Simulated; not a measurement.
Computed results, one entry a study.

### Al(111) / 6.0 Å vacuum / Cd(0001) under bias

The cell holds 20 atoms: 11 Al and 9 Cd. Cell: a = 2.862 Å, b = 2.862 Å, c = 67.708 Å, α = 90.0°, β = 90.0°, γ = 120.0°. It derives from Al and Cd. Regions: left lead, 11 atoms (11 Al); right lead, 9 atoms (9 Cd). Vacuum lies along c.

```yaml
method: plane-wave DFT, PBE, PAW files; density and current solved under bias between two reservoirs (Landauer), atoms on ideal sites; PAW set soft_1 (and 1 further level or step)
program: unnamed code
settings_of_one_run: cutoff 420 eV, 8×8×1 k-mesh, Fermi-Dirac occupations, smearing width 0.1 eV, left face Al(111), right face Cd(0001), gap 6 A, plane to plane, PAW set soft 1
cost: 1 run, 4.8 min in all on 4 threads of Arm Neoverse V2, shared host (the runs of this entry)
notes: The program’s warnings: xc potential rough in thin density. On every other k-point the current differs by up to 3.4 % (at -0.3 V), a sign, though no proof, that the mesh serves.
conductance_at_0_v: 1.5e13 S/m²
current_density_at_minus_0p6_v: -9.07e12 A/m²
current_density_at_minus_0p3_v: -4.50e12 A/m²
current_density_at_0p3_v: 4.44e12 A/m²
current_density_at_0p6_v: 8.92e12 A/m²
voltage_drop_at_0p6_v: 0.594 V
```

The junction passes 8.9e12 A/m² at 0.6 V and has a conductance of 1.5e13 S/m² at 0 V. With 0.014 G0 per surface cell the junction is in the tunnelling regime.

[Logs are printed without paths, hosts, clocks, repeated set-up lines and the standing remarks that a program may print on its own settings, such as how far it seeks lower states.]

[Hosts, paths, dates, database ids (printed as entryN), source tags and the programs' standing remarks are cut or masked in the printed files.]
